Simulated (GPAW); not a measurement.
Records of electronic-structure calculations.

1T-HfS2 monolayer: work function by functional and basis. The cell holds 3 atoms: 2 S and 1 Hf. Cell: a = 3.653 Å, b = 3.653 Å, c = 20.896 Å, α = 90.0°, β = 90.0°, γ = 120.0°. Vacuum lies along c. The calculation used GPAW, PAW setups; slab in vacuum (and 2 further levels or steps) in GPAW 26.7.0, with mode pw, cutoff 400 eV, PBE, k mesh (9, 9), fermi-dirac smearing, smearing width 0.05 eV, nbands 160, dipole on, probe 6.8 Å, vac 9 Å in one of its runs. The work function, both faces (Fermi level placed in the gap by the smearing) is 5.79 eV and the ionisation energy from the upper face (highest filled level on the mesh) is 6.43 eV. The electron affinity from the upper face (lowest empty Kohn-Sham level on the mesh) is 5.09 eV. The dipole along the normal is -2.2e-4 e Å. It took 10 runs, 9.7 min in all on 1 thread of Arm Neoverse V2, shared host (the runs of this entry). With plane waves and PBE the ionisation energy from the upper face is 6.43 eV and the Kohn-Sham electron affinity 5.09 eV. The levels nearest the Fermi level on the mesh lie 1.34 eV apart, so the slab is gapped there: the smearing puts the Fermi level inside the gap, and from either face the ionisation energy is the work function plus 0.64 eV. Both are Kohn-Sham levels on the mesh, and semilocal gaps are too small, so the affinity tends to come out too large and the ionisation energy too small. Work functions of a gapped slab move with the place of the Fermi level in the gap; over the runs without a planted fault the highest filled level on the mesh lies 6.36 (revPBE) to 6.80 eV (vdW-DF2) under the upper vacuum level. The layer's cell and atoms come from the relaxation; spin-orbit coupling and temperature are left out.

```xyz
3
Lattice="3.6530 0.0000 0.0000 -1.8265 3.1636 0.0000 0.0000 0.0000 20.8965" Properties=species:S:1:pos:R:3
S     1.8265    1.0545    9.0000
Hf    0.0000    0.0000   10.4482
S     0.0000    2.1091   11.8965
```

[Logs are printed without paths, hosts, clocks, repeated set-up lines and the standing remarks that a program may print on its own settings, such as how far it seeks lower states.]

[Hosts, paths, dates, database ids (printed as entryN), source tags and the programs' standing remarks are cut or masked in the printed files.]
